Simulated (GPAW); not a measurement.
# A Ta chain with an O atom bridging one bond: converging a transmission, part 2 of 3

How do the numerical settings move the conductance of a Ta chain with an O atom bridging one bond?

GPAW 26.7.0; GPAW LCAO, PAW setups; Landauer transmission from Green's functions with principal layers (ASE), zero bias.

So far, transmission at the Fermi level (one spin): step 2 (the reference run) 4.44; step 3 (k-points along the lead 16, n lead 3, period 7.2 Å) 4.62; step 4 (k-points along the lead 12, n lead 4, period 9.6 Å) 4.44; step 5 (k-points along the lead 8, n lead 6, period 14.4 Å) 4.44; step 7 (lead periods between scatterer and principal layer, 11 atoms …) 4.40.

## 8. Varying the lead periods between scatterer and principal layer, 13 atoms: buffer = 1

System of this step: Ta chain with an O atom bridging one bond. The cell holds 13 atoms: 12 Ta and 1 O. Its edges and angles: a = 9.000 Å, b = 9.000 Å, c = 29.000 Å, α = 90.0°, β = 90.0°, γ = 90.0°. Regions: left lead, 6 atoms (6 Ta); channel, 1 atom (1 O); right lead, 6 atoms (6 Ta). Vacuum lies along a and b. The structure is stacked along c, and the current runs across the ab planes.

run.py reads:

```python
import json
import numpy as np
from ase import Atoms
from ase.transport.calculators import TransportCalculator
from gpaw import GPAW, FermiDirac
from gpaw.lcao.tools import get_lcao_hamiltonian
from scipy.linalg import eigh

# The junction with lead layers at both ends, along the third cell vector
device = Atoms(
    ['Ta', 'Ta', 'Ta', 'Ta', 'Ta', 'Ta', 'O', 'Ta', 'Ta', 'Ta', 'Ta', 'Ta', 'Ta'],
    positions=[
        [4.50000, 4.50000, 1.20000],
        [4.50000, 4.50000, 3.60000],
        [4.50000, 4.50000, 6.00000],
        [4.50000, 4.50000, 8.40000],
        [4.50000, 4.50000, 10.80000],
        [4.50000, 4.50000, 13.20000],
        [5.49224, 4.50000, 14.50000],
        [4.50000, 4.50000, 15.80000],
        [4.50000, 4.50000, 18.20000],
        [4.50000, 4.50000, 20.60000],
        [4.50000, 4.50000, 23.00000],
        [4.50000, 4.50000, 25.40000],
        [4.50000, 4.50000, 27.80000]],
    cell=[[9.0, 0.0, 0.0], [0.0, 9.0, 0.0], [0.0, 0.0, 29.0]],
    pbc=True)

# One principal layer of the lead: the first 5 atoms of the device
lead = Atoms(
    ['Ta', 'Ta', 'Ta', 'Ta', 'Ta'],
    positions=[
        [4.50000, 4.50000, 1.20000],
        [4.50000, 4.50000, 3.60000],
        [4.50000, 4.50000, 6.00000],
        [4.50000, 4.50000, 8.40000],
        [4.50000, 4.50000, 10.80000]],
    cell=[[9.0, 0.0, 0.0], [0.0, 9.0, 0.0], [0.0, 0.0, 12.0]],
    pbc=True)

settings = dict(mode='lcao', basis='dzp', xc='PBE', h=0.18,
                occupations=FermiDirac(0.1), maxiter=250,
                mixer=dict(beta=0.1, nmaxold=8, weight=100.0),
                convergence=dict(density=0.0001))
energies = np.arange(-3, 3 + 1e-9, 0.075)
eta = 0.0001
n1, n2 = 1, 1
# k and -k transmit alike, so half of the mesh across the current serves
mesh = [(i, j) for i in range(n1) for j in range(n2) if (i, j) <= (-i % n1, -j % n2)]
weights = np.array([1 if (i, j) == (-i % n1, -j % n2) else 2 for i, j in mesh]) / (n1 * n2)

# [... helper functions left out ...]
fermi_lead = ground_state(lead, (1, 1, 10), 'lead.txt')
fermi_device = ground_state(device, (1, 1, 3), 'device.txt')
# [... loop over the mesh left out, but for ...]
        # Shift the lead onto the potential of the device's first layer
        shift = ((H[:, 0, 0] - H0[:, 0, 0]) / S0[0, 0]).real.mean()
# [...]
kT = 8.617333e-5 * 300
bias = [0.1, 0.2, 0.5, 1.0, 1.5, 2.0]
# [... integrals and printing left out ...]
```

Run with:

```console
OMP_NUM_THREADS=1 OPENBLAS_NUM_THREADS=2 python run.py
```

It took 2.7 min on 2 threads of Intel Xeon 6975P-C (Granite Rapids), shared host; peak memory 1.8 GiB.

Numbers from this step:

```
conductance                                 : 4.401 G₀
thermopower                                 : -2.596 μV/K
largest misfit of the first principal layer : 0.1686 eV
shift that aligns the lead                  : -0.01757 eV
basis functions of the junction             : 361
transmission at the Fermi level (one spin)  : 4.406
```

One spin. Table of transmission, zone mean by energy, zero at the Fermi level:

```csv
energy (eV),"transmission, zone mean"
-3.00,0.745
-2.77,0.954
-2.55,0.997
-2.40,0.949
-2.17,0.981
-1.95,1.01
-1.73,1.98
-1.57,1.33
-1.35,1.55
-1.12,1.78
-0.90,1.98
-0.75,2.12
-0.53,2.39
-0.30,2.86
-0.07,4.31
0.00,4.41
0.07,4.50
0.30,4.69
0.38,4.69
0.53,4.67
0.75,4.55
0.90,4.37
1.12,3.85
1.35,2.10
1.57,1.94
1.73,1.71
1.95,1.11
2.17,0.147
2.40,0.528
2.55,0.857
2.70,0.996
2.77,0.951
3.00,0.704
```

Not self-consistent under bias; the bias window is split evenly. Current through one cell, from the zero-bias transmission against bias:

```csv
bias (V),"current through one cell, from the zero-bias transmission (mA)"
0.100,0.0341
0.200,0.0680
0.500,0.164
1.000,0.308
1.500,0.441
2.000,0.565
```

The conductance, 4.40 G₀, lies 0.3 % below that of the base run. Couplings past the next layer reach 9.1e-8 eV, small enough to drop; the matrix elements of the cell's first layer differ from the bulk lead's by up to 0.17 eV. That layer keeps its own values in the calculation, and only beyond it is the lead taken as perfect.

## 9. Varying the lead periods between scatterer and principal layer, 19 atoms: buffer = 4

System of this step: Ta chain with an O atom bridging one bond. The cell holds 19 atoms: 18 Ta and 1 O. Its edges and angles: a = 9.000 Å, b = 9.000 Å, c = 43.400 Å, α = 90.0°, β = 90.0°, γ = 90.0°. Regions: left lead, 9 atoms (9 Ta); channel, 1 atom (1 O); right lead, 9 atoms (9 Ta). Vacuum lies along a and b. The structure is stacked along c, and the current runs across the ab planes.

run.py, as its differences from that of step 8:

```diff
@@ -10,3 +10,3 @@
 device = Atoms(
-    ['Ta', 'Ta', 'Ta', 'Ta', 'Ta', 'Ta', 'O', 'Ta', 'Ta', 'Ta', 'Ta', 'Ta', 'Ta'],
+    ['Ta', 'Ta', 'Ta', 'Ta', 'Ta', 'Ta', 'Ta', 'Ta', 'Ta', 'O', 'Ta', 'Ta', 'Ta', 'Ta', 'Ta', 'Ta', 'Ta', 'Ta', 'Ta'],
     positions=[
@@ -18,10 +18,16 @@
         [4.50000, 4.50000, 13.20000],
-        [5.49224, 4.50000, 14.50000],
-        [4.50000, 4.50000, 15.80000],
-        [4.50000, 4.50000, 18.20000],
-        [4.50000, 4.50000, 20.60000],
+        [4.50000, 4.50000, 15.60000],
+        [4.50000, 4.50000, 18.00000],
+        [4.50000, 4.50000, 20.40000],
+        [5.49224, 4.50000, 21.70000],
         [4.50000, 4.50000, 23.00000],
         [4.50000, 4.50000, 25.40000],
-        [4.50000, 4.50000, 27.80000]],
-    cell=[[9.0, 0.0, 0.0], [0.0, 9.0, 0.0], [0.0, 0.0, 29.0]],
+        [4.50000, 4.50000, 27.80000],
+        [4.50000, 4.50000, 30.20000],
+        [4.50000, 4.50000, 32.60000],
+        [4.50000, 4.50000, 35.00000],
+        [4.50000, 4.50000, 37.40000],
+        [4.50000, 4.50000, 39.80000],
+        [4.50000, 4.50000, 42.20000]],
+    cell=[[9.0, 0.0, 0.0], [0.0, 9.0, 0.0], [0.0, 0.0, 43.4]],
     pbc=True)
@@ -53,3 +59,3 @@
 fermi_lead = ground_state(lead, (1, 1, 10), 'lead.txt')
-fermi_device = ground_state(device, (1, 1, 3), 'device.txt')
+fermi_device = ground_state(device, (1, 1, 2), 'device.txt')
 # [... loop over the mesh left out, but for ...]
```

Elapsed: 5.1 min, on 2 threads; peak memory 2.5 GiB.

One spin. Transmission, zone mean against energy, zero at the Fermi level:

```csv
energy (eV),"transmission, zone mean"
-3.00,0.731
-2.85,0.890
-2.70,0.978
-2.55,0.998
-2.33,0.960
-2.17,0.978
-2.02,0.993
-1.88,1.01
-1.73,2.09
-1.57,1.35
-1.35,1.54
-1.20,1.68
-1.05,1.82
-0.90,1.96
-0.75,2.10
-0.60,2.28
-0.38,2.67
-0.23,3.00
-0.07,4.28
0.00,4.42
0.07,4.51
0.23,4.63
0.38,4.66
0.60,4.62
0.75,4.56
0.90,4.39
1.05,4.06
1.20,3.53
1.35,2.12
1.57,1.95
1.73,1.70
1.88,1.35
2.02,0.735
2.17,0.138
2.33,0.620
2.55,0.842
2.70,0.997
2.85,0.871
3.00,0.694
```

The conductance equals that of the base run to 0.2 %. Couplings past the next layer reach 9.1e-8 eV, small enough to drop; the matrix elements of the cell's first layer differ from the bulk lead's by up to 0.034 eV. That layer keeps its own values in the calculation, and only beyond it is the lead taken as perfect.

## 10. Lead periods between scatterer and principal layer, 23 atoms: buffer = 6

System of this step: Ta chain with an O atom bridging one bond. The cell holds 23 atoms: 22 Ta and 1 O. Its edges and angles: a = 9.000 Å, b = 9.000 Å, c = 53.000 Å, α = 90.0°, β = 90.0°, γ = 90.0°. Regions: left lead, 11 atoms (11 Ta); channel, 1 atom (1 O); right lead, 11 atoms (11 Ta). Vacuum lies along a and b. The structure is stacked along c, and the current runs across the ab planes.

run.py, as its differences from that of step 9:

```diff
@@ -10,3 +10,3 @@
 device = Atoms(
-    ['Ta', 'Ta', 'Ta', 'Ta', 'Ta', 'Ta', 'Ta', 'Ta', 'Ta', 'O', 'Ta', 'Ta', 'Ta', 'Ta', 'Ta', 'Ta', 'Ta', 'Ta', 'Ta'],
+    ['Ta', 'Ta', 'Ta', 'Ta', 'Ta', 'Ta', 'Ta', 'Ta', 'Ta', 'Ta', 'Ta', 'O', 'Ta', 'Ta', 'Ta', 'Ta', 'Ta', 'Ta', 'Ta', 'Ta', 'Ta', 'Ta', 'Ta'],
     positions=[
@@ -21,5 +21,5 @@
         [4.50000, 4.50000, 20.40000],
-        [5.49224, 4.50000, 21.70000],
-        [4.50000, 4.50000, 23.00000],
-        [4.50000, 4.50000, 25.40000],
+        [4.50000, 4.50000, 22.80000],
+        [4.50000, 4.50000, 25.20000],
+        [5.49224, 4.50000, 26.50000],
         [4.50000, 4.50000, 27.80000],
@@ -30,4 +30,8 @@
         [4.50000, 4.50000, 39.80000],
-        [4.50000, 4.50000, 42.20000]],
-    cell=[[9.0, 0.0, 0.0], [0.0, 9.0, 0.0], [0.0, 0.0, 43.4]],
+        [4.50000, 4.50000, 42.20000],
+        [4.50000, 4.50000, 44.60000],
+        [4.50000, 4.50000, 47.00000],
+        [4.50000, 4.50000, 49.40000],
+        [4.50000, 4.50000, 51.80000]],
+    cell=[[9.0, 0.0, 0.0], [0.0, 9.0, 0.0], [0.0, 0.0, 53.0]],
     pbc=True)
```

Wall time 7.4 min (2 threads); peak memory 3 GiB.

The conductance equals that of the base run to 0.2 %. Couplings past the next layer reach 9.1e-8 eV, small enough to drop; the matrix elements of the cell's first layer differ from the bulk lead's by up to 0.020 eV. That layer keeps its own values in the calculation, and only beyond it is the lead taken as perfect.

## 11. Convergence in the lead periods between scatterer and principal layer

This step: convergence of the conductance (GPAW 26.7.0).

The conductance by lead periods between scatterer and principal layer:

```csv
lead periods between scatterer and principal layer,conductance (G₀)
0.00,4.38
1.00,4.40
2.00,4.41
4.00,4.41
6.00,4.41
```

## 12. Varying the k-points along the lead: lead_nz = 2

The lead's own mesh along the current sets its density and potential; where the lead is aligned to the junction's end layer, a rigid shift drops out.

This step: GPAW LCAO, PAW setups; Landauer transmission from Green's functions with principal layers (ASE), zero bias (GPAW 26.7.0).

System of this step: Ta chain with an O atom bridging one bond. The cell holds 15 atoms: 14 Ta and 1 O. Cell: a = 9.000 Å, b = 9.000 Å, c = 33.800 Å, α = 90.0°, β = 90.0°, γ = 90.0°. Regions: left lead, 7 atoms (7 Ta); channel, 1 atom (1 O); right lead, 7 atoms (7 Ta). Vacuum lies along a and b. The structure is stacked along c, and the current runs across the ab planes.

run.py, as its differences from that of step 10:

```diff
@@ -10,3 +10,3 @@
 device = Atoms(
-    ['Ta', 'Ta', 'Ta', 'Ta', 'Ta', 'Ta', 'Ta', 'Ta', 'Ta', 'Ta', 'Ta', 'O', 'Ta', 'Ta', 'Ta', 'Ta', 'Ta', 'Ta', 'Ta', 'Ta', 'Ta', 'Ta', 'Ta'],
+    ['Ta', 'Ta', 'Ta', 'Ta', 'Ta', 'Ta', 'Ta', 'O', 'Ta', 'Ta', 'Ta', 'Ta', 'Ta', 'Ta', 'Ta'],
     positions=[
@@ -19,19 +19,11 @@
         [4.50000, 4.50000, 15.60000],
-        [4.50000, 4.50000, 18.00000],
-        [4.50000, 4.50000, 20.40000],
-        [4.50000, 4.50000, 22.80000],
-        [4.50000, 4.50000, 25.20000],
-        [5.49224, 4.50000, 26.50000],
+        [5.49224, 4.50000, 16.90000],
+        [4.50000, 4.50000, 18.20000],
+        [4.50000, 4.50000, 20.60000],
+        [4.50000, 4.50000, 23.00000],
+        [4.50000, 4.50000, 25.40000],
         [4.50000, 4.50000, 27.80000],
         [4.50000, 4.50000, 30.20000],
-        [4.50000, 4.50000, 32.60000],
-        [4.50000, 4.50000, 35.00000],
-        [4.50000, 4.50000, 37.40000],
-        [4.50000, 4.50000, 39.80000],
-        [4.50000, 4.50000, 42.20000],
-        [4.50000, 4.50000, 44.60000],
-        [4.50000, 4.50000, 47.00000],
-        [4.50000, 4.50000, 49.40000],
-        [4.50000, 4.50000, 51.80000]],
-    cell=[[9.0, 0.0, 0.0], [0.0, 9.0, 0.0], [0.0, 0.0, 53.0]],
+        [4.50000, 4.50000, 32.60000]],
+    cell=[[9.0, 0.0, 0.0], [0.0, 9.0, 0.0], [0.0, 0.0, 33.8]],
     pbc=True)
@@ -62,4 +54,4 @@
 # [... helper functions left out ...]
-fermi_lead = ground_state(lead, (1, 1, 10), 'lead.txt')
-fermi_device = ground_state(device, (1, 1, 2), 'device.txt')
+fermi_lead = ground_state(lead, (1, 1, 2), 'lead.txt')
+fermi_device = ground_state(device, (1, 1, 3), 'device.txt')
 # [... loop over the mesh left out, but for ...]
```

Run time: 3.5 min. Hardware: 2 threads; peak memory 2 GiB.

This step gave:

| Property | Result |
| --- | --- |
| conductance | 4.404 G₀ |
| largest coupling past the next principal layer | 9.05e-8 eV |
| largest misfit of the first principal layer | 0.1261 eV |
| shift that aligns the lead | 0.1076 eV |
| basis functions of the junction | 419 |
| transmission at the Fermi level (one spin) | 4.569 |

One spin. The transmission, zone mean by energy, zero at the Fermi level:

```csv
energy (eV),"transmission, zone mean"
-3.0000,0.726
-2.7750,0.940
-2.4750,0.982
-2.2500,0.967
-2.0250,0.987
-1.7250,1.06
-1.5000,1.36
-1.2750,1.65
-0.9750,1.95
-0.7500,2.10
-0.5250,2.33
-0.2250,3.04
0.0000,4.57
0.2250,4.68
0.3000,4.77
0.5250,4.64
0.7500,4.51
0.9750,4.26
1.2750,3.41
1.5000,2.12
1.7250,1.61
2.0250,0.602
2.2500,0.731
2.4750,0.677
2.7000,0.997
2.7750,0.954
3.0000,0.714
```

Not self-consistent under bias; the bias window is split evenly. Current through one cell, from the zero-bias transmission against bias:

```csv
bias (V),"current through one cell, from the zero-bias transmission (mA)"
0.100,0.0338
0.200,0.0662
0.500,0.155
1.000,0.298
1.500,0.430
2.000,0.553
```

The conductance, 4.40 G₀, lies 0.2 % below that of the base run.

## 13. K-points along the lead: lead_nz = 4

run.py, as its differences from that of step 12:

```diff
@@ -54,3 +54,3 @@
 # [... helper functions left out ...]
-fermi_lead = ground_state(lead, (1, 1, 2), 'lead.txt')
+fermi_lead = ground_state(lead, (1, 1, 4), 'lead.txt')
 fermi_device = ground_state(device, (1, 1, 3), 'device.txt')
```

Wall time 3.5 min (2 threads); peak memory 2 GiB.

Numbers from this step:

* conductance: 4.437 G₀
* largest coupling past the next principal layer: 9.07e-8 eV
* largest misfit of the first principal layer: 0.06215 eV
* shift that aligns the lead: 0.03750 eV
* transmission at the Fermi level (one spin): 4.497
* open channels of the lead at the Fermi level (one spin): 6

One spin. Table of transmission, zone mean by energy, zero at the Fermi level:

energy (eV), transmission, zone mean and a bar from the least value:
```
  -3.0000       0.73 
  -2.7750       0.94 ##
  -2.4750       0.98 ##
  -2.2500       0.97 ##
  -2.0250       0.99 ##
  -1.7250       1.05 ###
  -1.5000       1.61 #######
  -1.2750       1.84 #########
  -0.9750       1.92 #########
  -0.7500       2.09 ###########
  -0.5250       2.37 #############
  -0.2250       3.04 ##################
   0.0000       4.50 ############################
   0.2250       4.66 ##############################
   0.3000       4.72 ##############################
   0.5250       4.64 #############################
   0.7500       4.52 #############################
   0.9750       4.23 ##########################
   1.2750       3.28 ###################
   1.5000       2.09 ###########
   1.7250       1.64 #######
   2.0250       0.66 
   2.2500       0.73 
   2.4750       0.66 
   2.7000       1.00 ##
   2.7750       0.95 ##
   3.0000       0.71
```

Crossings of the lead's bands, unfolded to its shortest repeat. Open channels, zone mean against energy, zero at the Fermi level:

```csv
energy (eV),"open channels, zone mean"
-3.0000,1
-2.7750,1
-2.4750,1
-2.2500,3
-2.0250,3
-1.7250,3
-1.5000,4
-1.2750,4
-0.9750,4
-0.7500,4
-0.5250,4
-0.2250,4
0.0000,6
0.2250,6
0.5250,6
0.7500,6
0.9750,6
1.2750,6
1.5000,4
1.7250,4
2.0250,4
2.2500,1
2.4750,1
2.7750,1
3.0000,1
```

Not self-consistent under bias; the bias window is split evenly. Table of current through one cell, from the zero-bias transmission by bias:

```csv
bias (V),"current through one cell, from the zero-bias transmission (mA)"
0.100,0.0343
0.200,0.0680
0.500,0.162
1.000,0.305
1.500,0.438
2.000,0.561
```

The conductance, 4.44 G₀, lies 0.5 % above that of the base run.

## 14. Varying the k-points along the lead: lead_nz = 8

run.py, as its differences from that of step 13:

```diff
@@ -54,3 +54,3 @@
 # [... helper functions left out ...]
-fermi_lead = ground_state(lead, (1, 1, 4), 'lead.txt')
+fermi_lead = ground_state(lead, (1, 1, 8), 'lead.txt')
 fermi_device = ground_state(device, (1, 1, 3), 'device.txt')
```

The job ended after 3.5 min (2 threads; peak memory 2 GiB).

One spin. The transmission, zone mean by energy, zero at the Fermi level:

```csv
energy (eV),"transmission, zone mean"
-3.00,0.728
-2.77,0.946
-2.55,0.997
-2.40,0.945
-2.17,0.976
-1.95,1.00
-1.73,1.23
-1.57,1.35
-1.35,1.53
-1.12,1.75
-0.90,1.97
-0.75,2.12
-0.53,2.39
-0.30,2.86
-0.07,4.28
0.00,4.45
0.07,4.50
0.30,4.68
0.38,4.69
0.53,4.65
0.75,4.55
0.90,4.39
1.12,3.81
1.35,2.16
1.57,1.97
1.73,1.69
1.95,1.12
2.17,0.140
2.40,0.515
2.55,0.842
2.70,0.997
2.77,0.954
3.00,0.702
```

The conductance equals that of the base run to 0.2 %.

## 15. Varying the k-points along the lead: lead_nz = 30

run.py, as its differences from that of step 14:

```diff
@@ -54,3 +54,3 @@
 # [... helper functions left out ...]
-fermi_lead = ground_state(lead, (1, 1, 8), 'lead.txt')
+fermi_lead = ground_state(lead, (1, 1, 30), 'lead.txt')
 fermi_device = ground_state(device, (1, 1, 3), 'device.txt')
```

Wall time 4.1 min (2 threads); peak memory 2.1 GiB.

The conductance equals that of the base run to 0.2 %.

## 16. Convergence in the k-points along the lead

This step: convergence of the conductance (GPAW 26.7.0).

The conductance by k-points along the lead:

```csv
k-points along the lead,conductance (G₀)
2.0,4.40
4.0,4.44
8.0,4.42
10.0,4.41
30.0,4.41
```

[end of part 2 of 3]

[Logs are printed without paths, hosts, clocks, repeated set-up lines and the standing remarks that a program may print on its own settings, such as how far it seeks lower states.]

[Hosts, paths, dates, database ids (printed as entryN), source tags and the programs' standing remarks are cut or masked in the printed files.]
